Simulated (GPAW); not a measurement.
# How the plane-wave cutoff moves the magnetism of free-standing square Fe monolayer, spacing 2.52 A

Two starts of free-standing square Fe monolayer, spacing 2.52 A are run at each rung of the plane-wave cutoff. Which rung is enough?

Calculated with GPAW 26.7.0; LDA; plane waves with GPAW's PAW setups, scalar-relativistic.

### 1. Set-up

The cell holds 1 atom: 1 Fe. Cell: a = 2.520 Å, b = 2.520 Å, c = 14.000 Å, α = 90.0°, β = 90.0°, γ = 90.0°. model lattice. Vacuum lies along c.

### 2. Rung 1 (250 eV), start ferro +

The ladder starts at a low cutoff and climbs, to see from where on the results stand still.

The input, order1.py:

```python
import json
import numpy as np
from ase import Atoms
from ase.parallel import paropen, parprint
from gpaw import GPAW

atoms = Atoms(['Fe'],
    cell=[[2.52, 0.0, 0.0],
         [0.0, 2.52, 0.0],
         [0.0, 0.0, 14.0]],
    scaled_positions=[[0.0, 0.0, 0.5]],
    pbc=True,
    magmoms=[2.8])
atoms.calc = GPAW(mode={'name': 'pw', 'ecut': 250},
    xc='LDA',
    kpts={'size': (10, 10, 1), 'gamma': True},
    occupations={'name': 'fermi-dirac', 'width': 0.05},
    convergence={'density': 1e-05, 'energy': 1e-05},
    maxiter=200,
    symmetry={'tolerance': 1e-4},
    txt='order1.txt')
e = atoms.get_potential_energy(force_consistent=True)
res = {'free_energy': e, 'energy_sigma0': atoms.get_potential_energy(), 'fermi_energy': atoms.calc.get_fermi_level()}
res['moments'] = atoms.get_magnetic_moments().tolist()
res['total'] = atoms.get_magnetic_moment()
parprint('site moments (muB):', np.round(res['moments'], 3))
parprint(f"total moment: {res['total']:.3f} muB")
parprint(f'free energy: {e:.6f} eV')
atoms.calc.write('order1.gpw')
with paropen('results.json', 'w') as f:
    json.dump(res, f)
```

Run with:

```
$ OMP_NUM_THREADS=1 python3 order1.py > order1.log
```

What it wrote:

```text
site moments (muB): [2.868]
total moment: 3.084 muB
free energy: -7.131893 eV

--- order1.txt ---
Input parameters:
  mode=PW(ecut=250),
  convergence={'density': 1e-05, 'energy': 1e-05},
  kpts=MonkhorstPack(size=(10, 10, 1), gamma=True),
  maxiter=200,
  occupations=Occupations(name='fermi-dirac', width=0.05),
  symmetry=Symmetry(tolerance=0.0001),
  xc=XC(name='LDA')

Diagonalizing LCAO Hamiltonian
Converting LCAO to pw mode
   .-----.
  /|     |
 * |     |
 | |     |
 | |     |
 | |     |
 | |     |
 | |     |
 | |     |
 | |     |
 Fe|     |
 | |     |
 | |     |
 | |     |
 | |     |
 | |     |
 | |     |
 | .-----.
 |/     /
 *-----*

Atoms  # Å, Bohr magnetons
|   | symbol |        x |        y |        z |    initial magnetic moments |
|---|--------|----------|----------|----------|-----------------------------|
| 0 |     Fe | 0.000000 | 0.000000 | 7.000000 | ( 0.0000,  0.0000,  2.8000) |

Unit cell  # Å
| periodic |        x |        y |         z |   lengths |    angles |
|----------|----------|----------|-----------|-----------|-----------|
|      yes | 2.520000 | 0.000000 |  0.000000 |  2.520000 | 90.000000 |
|      yes | 0.000000 | 2.520000 |  0.000000 |  2.520000 | 90.000000 |
|      yes | 0.000000 | 0.000000 | 14.000000 | 14.000000 | 90.000000 |

Number of symmetries: 16

BZ-sampling:
  Number of BZ points: 100
  Number of IBZ points: 21

  Monkhorst-Pack size: [10, 10, 1]
  Monkhorst-Pack shift: [0.05, 0.05, 0.0]

Plane wave coefficients: 833
Cutoff: 250.0 eV

Spin-components: 2 (collinear spins)
Bands:           9
Projectors:      6
Spin-degeneracy: 1
Datatype:        complex128

Parallelization:
  kpt:    1
  domain: 1
  band:   1

Density:
  Valence electrons: 8.0
  Components: 2
  Grid points: [10 10 54]
  Charge: 0.0  # |e|

Potential:
  Grid points: [10 10 54]

[... setups left out ...]
Reference energy: -34557.939371  # eV

eigensolver:
  PPCG
  Converge bands: occupied
  niter=2

density mixing:
  MSR1-Mixer
  Pratt-step length: 0.05
  Maximum mixing coefficient: 0.75
  Old densities: 10
  SVD Regularization: 0.005
  Good broyden scale: 1.0
  Trust region scale: 1.0
  Backstep threshold: 4.0
  History deletion threshold: 6.0
  Fourier metric: weight=20.0, sigma=0.015

occupation numbers:
  Fermi-Dirac:
    width: 0.0500  # eV

poisson solver:
  ecut: 2000.0  # eV

xc functional:
  name: None

convergence criteria:
- Maximum integral of absolute [dens]ity change: 1e-05 electrons / valence electron
- Maximum [total energy] change in last 3 cyles: 1e-05 eV / valence electron
- Maximum integral of absolute [eigenst]ate change: 4e-08 eV^2 / valence electron
maximum number of iterations: 200

SCF iterations
|iter     |      energy | eigst |  dens |  magmom |
|---------|-------------|-------|-------|---------|
|iter:   1|       0s |   -7.476523 | +0.02 |       |  +2.8044|
|iter:   2|       0s |   -7.347181 | -1.52 | -0.72 |  +2.8127|
|iter:   3|       1s |   -7.101556 | -1.21 | -0.78 |  +2.8965|
|iter:   4|       1s |   -7.112349 | -2.20 | -1.21 |  +2.9823|
|iter:   5|       2s |   -7.118472 | -2.67 | -1.52 |  +3.0244|
|iter:   6|       2s |   -7.120598 | -3.01 | -1.88 |  +3.0810|
|iter:   7|       2s |   -7.120781 | -3.85 | -2.53 |  +3.0768|
|iter:   8|       3s |   -7.120758 | -4.32 | -2.61 |  +3.0818|
|iter:   9|       3s |   -7.120771c| -4.99 | -3.32 |  +3.0829|
|iter:  10|       3s |   -7.120771c| -5.49 | -3.87 |  +3.0833|
|iter:  11|       4s |   -7.120773c| -6.00 | -4.16 |  +3.0835|
|iter:  12|       4s |   -7.120773c| -6.51 | -4.45 |  +3.0836|
|iter:  13|       5s |   -7.120773c| -6.86 | -5.12c|  +3.0836|
|iter:  14|       5s |   -7.120773c| -7.30 | -5.42c|  +3.0836|
|iter:  15|       5s |   -7.120773c| -7.65c| -5.73c|  +3.0836|

Converged in 15 steps
Energy contributions relative to reference atoms: (reference = -34557.939371)

Energy contributions:
  Kinetic:          10.168729
  Coulomb:          -8.664442
  Zero:              0.219522
  External:          0.000000
  Xc:               -8.833462
  Entropy:          -0.022240
  Spinorbit:         0.000000
  ----------------------------
  Free energy:      -7.131893
  Extrapolated:     -7.120773

dipole moment: (-6.138927, -6.138927, -0.000070)  # |e|*Ang

Total magnetic moment: (0.000000, 0.000000, 3.083628)

Local magnetic moments
|        x |        y |        z |
|----------|----------|----------|
| 0.000000 | 0.000000 | 2.867687 |  # Fe   0

Fermi level: -2.639
Eigenvalues  # (at kpt = [0.000, 0.000, 0.000])
| band index |      eig [eV] | occ [0-1] |      eig [eV] | occ [0-1] |
|------------|---------------|-----------|---------------|-----------|
|          0 |        -8.078 |     1.000 |        -7.292 |     1.000 |
|          1 |        -6.068 |     1.000 |        -3.916 |     1.000 |
|          2 |        -5.379 |     1.000 |        -2.899 |     0.994 |
|          3 |        -4.013 |     1.000 |        -2.029 |     0.000 |
|          4 |        -4.013 |     1.000 |        -1.225 |     0.000 |
|          5 |        -3.457 |     1.000 |        -1.225 |     0.000 |
|          6 |        -2.413 |     0.011 |        -0.454 |     0.000 |
|          7 |         1.463 |     0.000 |         1.584 |     0.000 |
|          8 |         2.583 |     0.000 |         2.644 |     0.000 |

No gap
No difference between direct/indirect transitions
```

Elapsed: 7.6 s, on 1 MPI rank of Intel Xeon Platinum 8488C (Sapphire Rapids), shared host; peak memory 0.14 GiB.

This step gave:

```yaml
magnetization: 3.084 μB
final_state: ferromagnetic
largest_moment: 2.868 μB
```

After 15 cycles the largest moment stands at 2.87 μB.

### 3. Rung 1 (250 eV), start antiferro q=(0,1/2,0) +-

The second start gives the energy difference between the two end states, the quantity that is followed up the ladder. Its q is in fractions of the reciprocal vectors of the first run's cell.

order2.py is the script of step 2 with these lines changed:

```diff
@@ -6,12 +6,13 @@
 
-atoms = Atoms(['Fe'],
+atoms = Atoms(['Fe', 'Fe'],
     cell=[[2.52, 0.0, 0.0],
-         [0.0, 2.52, 0.0],
+         [0.0, 5.04, 0.0],
          [0.0, 0.0, 14.0]],
-    scaled_positions=[[0.0, 0.0, 0.5]],
+    scaled_positions=[[0.0, 0.0, 0.5],
+         [0.0, 0.5, 0.5]],
     pbc=True,
-    magmoms=[2.8])
+    magmoms=[2.8, -2.8])
 atoms.calc = GPAW(mode={'name': 'pw', 'ecut': 250},
     xc='LDA',
-    kpts={'size': (10, 10, 1), 'gamma': True},
+    kpts={'size': (10, 5, 1), 'gamma': True},
     occupations={'name': 'fermi-dirac', 'width': 0.05},
@@ -20,3 +21,3 @@
     symmetry={'tolerance': 1e-4},
-    txt='order1.txt')
+    txt='order2.txt')
 e = atoms.get_potential_energy(force_consistent=True)
@@ -28,3 +29,3 @@
 parprint(f'free energy: {e:.6f} eV')
-atoms.calc.write('order1.gpw')
+atoms.calc.write('order2.gpw')
 with paropen('results.json', 'w') as f:
```

Run with:

```
$ OMP_NUM_THREADS=1 python3 order2.py > order2.log
```

What it wrote:

```text
site moments (muB): [ 2.663 -2.663]
total moment: -0.000 muB
free energy: -13.901814 eV

--- order2.txt ---
Input parameters:
  mode=PW(ecut=250),
  convergence={'density': 1e-05, 'energy': 1e-05},
  kpts=MonkhorstPack(size=(10, 5, 1), gamma=True),
  maxiter=200,
  occupations=Occupations(name='fermi-dirac', width=0.05),
  symmetry=Symmetry(tolerance=0.0001),
  xc=XC(name='LDA')

Diagonalizing LCAO Hamiltonian
Converting LCAO to pw mode
    .-----.
   /|     |
  / |     |
 *  |     |
 |  |     |
 |  |     |
 |  |     |
 |  |     |
 |  |     |
 |  |     |
 | Fe     |
 Fe |     |
 |  |     |
 |  |     |
 |  |     |
 |  |     |
 |  |     |
 |  .-----.
 | /     /
 |/     /
 *-----*

Atoms  # Å, Bohr magnetons
|   | symbol |        x |        y |        z |    initial magnetic moments |
|---|--------|----------|----------|----------|-----------------------------|
| 0 |     Fe | 0.000000 | 0.000000 | 7.000000 | ( 0.0000,  0.0000,  2.8000) |
| 1 |     Fe | 0.000000 | 2.520000 | 7.000000 | ( 0.0000,  0.0000, -2.8000) |

Number of symmetries: 8

BZ-sampling:
  Number of BZ points: 50
  Number of IBZ points: 18

  Monkhorst-Pack size: [10, 5, 1]
  Monkhorst-Pack shift: [0.05, 0.0, 0.0]

Plane wave coefficients: 1635
Cutoff: 250.0 eV

Spin-components: 2 (collinear spins)
Bands:           14
Projectors:      12
Spin-degeneracy: 1
Datatype:        complex128

Parallelization:
  kpt:    1
  domain: 1
  band:   1

Density:
  Valence electrons: 16.0
  Components: 2
  Grid points: [10 20 54]
  Charge: 0.0  # |e|

Potential:
  Grid points: [10 20 54]

[... setups left out ...]
Reference energy: -69115.878741  # eV

[...]
|iter:  12|       8s |  -13.872308c| -6.27 | -3.75 |  -0.0000|
|iter:  13|       9s |  -13.872308c| -6.73 | -4.23 |  -0.0000|
|iter:  14|      10s |  -13.872309c| -7.18 | -4.50 |  -0.0000|
|iter:  15|      11s |  -13.872309c| -7.52c| -4.88 |  -0.0000|
|iter:  16|      11s |  -13.872309c| -7.77c| -5.26c|  -0.0000|

Converged in 16 steps
Energy contributions relative to reference atoms: (reference = -69115.878741)

Energy contributions:
  Kinetic:          15.733841
  Coulomb:         -13.541221
  Zero:              0.438882
  External:          0.000000
  Xc:              -16.474306
  Entropy:          -0.059010
  Spinorbit:         0.000000
  ----------------------------
  Free energy:     -13.901814
  Extrapolated:    -13.872309

dipole moment: (-12.303532, -12.303557, -0.000140)  # |e|*Ang

Total magnetic moment: (0.000000, 0.000000, -0.000003)

Local magnetic moments
|        x |        y |         z |
|----------|----------|-----------|
| 0.000000 | 0.000000 |  2.662749 |  # Fe   0
| 0.000000 | 0.000000 | -2.662752 |  # Fe   1

Fermi level: -2.575
Eigenvalues  # (at kpt = [0.000, 0.000, 0.000])
| band index |      eig [eV] | occ [0-1] |      eig [eV] | occ [0-1] |
|------------|---------------|-----------|---------------|-----------|
|          0 |        -7.833 |     1.000 |        -7.833 |     1.000 |
|          1 |        -6.026 |     1.000 |        -6.026 |     1.000 |
|          2 |        -5.403 |     1.000 |        -5.403 |     1.000 |
|          3 |        -5.266 |     1.000 |        -5.266 |     1.000 |
|          4 |        -4.212 |     1.000 |        -4.212 |     1.000 |
[...]
|         10 |        -1.775 |     0.000 |        -1.775 |     0.000 |
|         11 |        -1.404 |     0.000 |        -1.404 |     0.000 |
|         12 |        -1.303 |     0.000 |        -1.303 |     0.000 |
|         13 |         1.573 |     0.000 |         1.567 |     0.000 |

No gap
No difference between direct/indirect transitions
```

It took 15 s on 1 MPI rank; peak memory 0.16 GiB.

Numbers from this step:

| Property | Result |
| --- | --- |
| magnetization | 0 μB |
| final state | antiferromagnetic |
| largest moment | 2.663 μB |

This start lies +181.0 meV a seeded atom from the first; its largest moment is 2.66 μB.

### 4. Rung 2 (325 eV), start ferro +

order1.py is the script of step 2 with these lines changed:

```diff
@@ -13,3 +13,3 @@
     magmoms=[2.8])
-atoms.calc = GPAW(mode={'name': 'pw', 'ecut': 250},
+atoms.calc = GPAW(mode={'name': 'pw', 'ecut': 325},
     xc='LDA',
```

Run with:

```
$ OMP_NUM_THREADS=1 python3 order1.py > order1.log
```

What it wrote:

```text
site moments (muB): [2.87]
total moment: 3.085 muB
free energy: -7.192614 eV

--- order1.txt ---
Input parameters:
  mode=PW(ecut=325),
  convergence={'density': 1e-05, 'energy': 1e-05},
  kpts=MonkhorstPack(size=(10, 10, 1), gamma=True),
  maxiter=200,
  occupations=Occupations(name='fermi-dirac', width=0.05),
  symmetry=Symmetry(tolerance=0.0001),
  xc=XC(name='LDA')

Diagonalizing LCAO Hamiltonian
[...]
|          3 |        -4.016 |     1.000 |        -2.033 |     0.000 |
|          4 |        -4.016 |     1.000 |        -1.226 |     0.000 |
|          5 |        -3.464 |     1.000 |        -1.226 |     0.000 |
|          6 |        -2.416 |     0.011 |        -0.460 |     0.000 |
|          7 |         1.481 |     0.000 |         1.603 |     0.000 |
|          8 |         2.598 |     0.000 |         2.655 |     0.000 |

No gap
No difference between direct/indirect transitions


[key lines of the parts left out:]
Free energy:      -7.192614
Converged in 19 steps
dipole moment: (-6.140547, -6.140547, -0.000070)  # |e|*Ang
Fermi level: -2.641
```

It took 11 s on 1 MPI rank; peak memory 0.15 GiB.

This step gave:

```yaml
magnetization: 3.085 μB
final_state: ferromagnetic
largest_moment: 2.870 μB
```

The largest moment is that of rung 1, at 1.5 times its CPU time.

### 5. Rung 2 (325 eV), start antiferro q=(0,1/2,0) +-

order2.py is the script of step 3 with these lines changed:

```diff
@@ -14,3 +14,3 @@
     magmoms=[2.8, -2.8])
-atoms.calc = GPAW(mode={'name': 'pw', 'ecut': 250},
+atoms.calc = GPAW(mode={'name': 'pw', 'ecut': 325},
     xc='LDA',
```

Run with:

```
$ OMP_NUM_THREADS=1 python3 order2.py > order2.log
```

What it wrote:

```text
site moments (muB): [ 2.664 -2.664]
total moment: 0.000 muB
free energy: -14.022937 eV

--- order2.txt ---
Input parameters:
  mode=PW(ecut=325),
  convergence={'density': 1e-05, 'energy': 1e-05},
  kpts=MonkhorstPack(size=(10, 5, 1), gamma=True),
  maxiter=200,
  occupations=Occupations(name='fermi-dirac', width=0.05),
  symmetry=Symmetry(tolerance=0.0001),
  xc=XC(name='LDA')

Diagonalizing LCAO Hamiltonian
[...]
|          3 |        -5.270 |     1.000 |        -5.270 |     1.000 |
|          4 |        -4.214 |     1.000 |        -4.213 |     1.000 |
[...]
|         10 |        -1.781 |     0.000 |        -1.781 |     0.000 |
|         11 |        -1.408 |     0.000 |        -1.408 |     0.000 |
|         12 |        -1.306 |     0.000 |        -1.307 |     0.000 |
|         13 |         1.689 |     0.000 |         1.649 |     0.000 |

No gap
No difference between direct/indirect transitions


[key lines of the parts left out:]
Free energy:     -14.022937
Converged in 22 steps
dipole moment: (-12.306855, -12.306886, -0.000140)  # |e|*Ang
Fermi level: -2.577
```

Elapsed: 28 s, on 1 MPI rank; peak memory 0.18 GiB.

This step gave:

| Item | Value |
| --- | --- |
| magnetization | 0 μB |
| final state | antiferromagnetic |
| largest moment | 2.664 μB |

This start lies +181.1 meV a seeded atom from the first, a change of +0.2 meV since rung 1; its largest moment is 2.66 μB.

### 6. Rung 3 (400 eV), start ferro +

order1.py is the script of step 4 with these lines changed:

```diff
@@ -13,3 +13,3 @@
     magmoms=[2.8])
-atoms.calc = GPAW(mode={'name': 'pw', 'ecut': 325},
+atoms.calc = GPAW(mode={'name': 'pw', 'ecut': 400},
     xc='LDA',
```

Run with:

```
$ OMP_NUM_THREADS=1 python3 order1.py > order1.log
```

What it wrote:

```text
site moments (muB): [2.876]
total moment: 3.081 muB
free energy: -7.330215 eV

--- order1.txt ---
Input parameters:
  mode=PW(ecut=400),
  convergence={'density': 1e-05, 'energy': 1e-05},
  kpts=MonkhorstPack(size=(10, 10, 1), gamma=True),
  maxiter=200,
  occupations=Occupations(name='fermi-dirac', width=0.05),
  symmetry=Symmetry(tolerance=0.0001),
  xc=XC(name='LDA')

Diagonalizing LCAO Hamiltonian
[...]
|          3 |        -4.019 |     1.000 |        -2.032 |     0.000 |
|          4 |        -4.019 |     1.000 |        -1.232 |     0.000 |
|          5 |        -3.463 |     1.000 |        -1.232 |     0.000 |
|          6 |        -2.409 |     0.010 |        -0.463 |     0.000 |
|          7 |         1.486 |     0.000 |         1.611 |     0.000 |
|          8 |         2.592 |     0.000 |         2.647 |     0.000 |

No gap
No difference between direct/indirect transitions


[key lines of the parts left out:]
Free energy:      -7.330215
Converged in 18 steps
dipole moment: (-6.140981, -6.140981, -0.000070)  # |e|*Ang
Fermi level: -2.639
```

Elapsed: 12 s, on 1 MPI rank; peak memory 0.16 GiB.

Read from the output:

| Property | Result |
| --- | --- |
| magnetization | 3.081 μB |
| final state | ferromagnetic |
| largest moment | 2.876 μB |

The largest moment moves by +0.01 μB from rung 2, at 1.1 times its CPU time.

### 7. Rung 3 (400 eV), start antiferro q=(0,1/2,0) +-

order2.py is the script of step 5 with these lines changed:

```diff
@@ -14,3 +14,3 @@
     magmoms=[2.8, -2.8])
-atoms.calc = GPAW(mode={'name': 'pw', 'ecut': 325},
+atoms.calc = GPAW(mode={'name': 'pw', 'ecut': 400},
     xc='LDA',
```

Run with:

```
$ OMP_NUM_THREADS=1 python3 order2.py > order2.log
```

What it wrote:

```text
site moments (muB): [ 2.671 -2.671]
total moment: 0.000 muB
free energy: -14.295736 eV

--- order2.txt ---
Input parameters:
  mode=PW(ecut=400),
  convergence={'density': 1e-05, 'energy': 1e-05},
  kpts=MonkhorstPack(size=(10, 5, 1), gamma=True),
  maxiter=200,
  occupations=Occupations(name='fermi-dirac', width=0.05),
  symmetry=Symmetry(tolerance=0.0001),
  xc=XC(name='LDA')

Diagonalizing LCAO Hamiltonian
[...]
|          3 |        -5.264 |     1.000 |        -5.264 |     1.000 |
|          4 |        -4.198 |     1.000 |        -4.198 |     1.000 |
[...]
|         10 |        -1.768 |     0.000 |        -1.768 |     0.000 |
|         11 |        -1.411 |     0.000 |        -1.411 |     0.000 |
|         12 |        -1.307 |     0.000 |        -1.307 |     0.000 |
|         13 |         1.646 |     0.000 |         1.664 |     0.000 |

No gap
No difference between direct/indirect transitions


[key lines of the parts left out:]
Free energy:     -14.295736
Converged in 20 steps
dipole moment: (-12.307451, -12.307476, -0.000140)  # |e|*Ang
Fermi level: -2.574
```

Run time: 31 s. Hardware: 1 MPI rank; peak memory 0.2 GiB.

Numbers from this step:

| Property | Result |
| --- | --- |
| magnetization | 0 μB |
| final state | antiferromagnetic |
| largest moment | 2.671 μB |

This start lies +182.3 meV a seeded atom from the first, a change of +1.2 meV since rung 2; its largest moment is 2.67 μB.

### 8. Rung 4 (500 eV), start ferro +

order1.py is the script of step 6 with these lines changed:

```diff
@@ -13,3 +13,3 @@
     magmoms=[2.8])
-atoms.calc = GPAW(mode={'name': 'pw', 'ecut': 400},
+atoms.calc = GPAW(mode={'name': 'pw', 'ecut': 500},
     xc='LDA',
```

Run with:

```
$ OMP_NUM_THREADS=1 python3 order1.py > order1.log
```

What it wrote:

```text
site moments (muB): [2.877]
total moment: 3.077 muB
free energy: -7.432072 eV

--- order1.txt ---
Input parameters:
  mode=PW(ecut=500),
  convergence={'density': 1e-05, 'energy': 1e-05},
  kpts=MonkhorstPack(size=(10, 10, 1), gamma=True),
  maxiter=200,
  occupations=Occupations(name='fermi-dirac', width=0.05),
  symmetry=Symmetry(tolerance=0.0001),
  xc=XC(name='LDA')

Diagonalizing LCAO Hamiltonian
[...]
|          3 |        -4.021 |     1.000 |        -2.031 |     0.000 |
|          4 |        -4.021 |     1.000 |        -1.235 |     0.000 |
|          5 |        -3.470 |     1.000 |        -1.235 |     0.000 |
|          6 |        -2.405 |     0.009 |        -0.470 |     0.000 |
|          7 |         1.486 |     0.000 |         1.610 |     0.000 |
|          8 |         2.596 |     0.000 |         2.650 |     0.000 |

No gap
No difference between direct/indirect transitions


[key lines of the parts left out:]
Free energy:      -7.432072
Converged in 18 steps
dipole moment: (-6.138216, -6.138216, -0.000070)  # |e|*Ang
Fermi level: -2.638
```

Wall time 15 s (1 MPI rank); peak memory 0.17 GiB.

This step gave:

```yaml
magnetization: 3.077 μB
final_state: ferromagnetic
largest_moment: 2.877 μB
```

The largest moment is that of rung 3, at 1.3 times its CPU time.

[end of part 1 of 2]

[Logs and program files are shortened in this print: banners, set-up blocks, solver, clock and traceback lines can be left out without a mark of their own.]

[Logs are printed without paths, hosts, clocks, repeated set-up lines and the standing remarks that a program may print on its own settings, such as how far it seeks lower states.]

[Hosts, paths, dates, database ids (printed as entryN), source tags and the programs' standing remarks are cut or masked in the printed files.]

[Where a cell is said to come from a database of computed structures, the database is the Materials Project.]
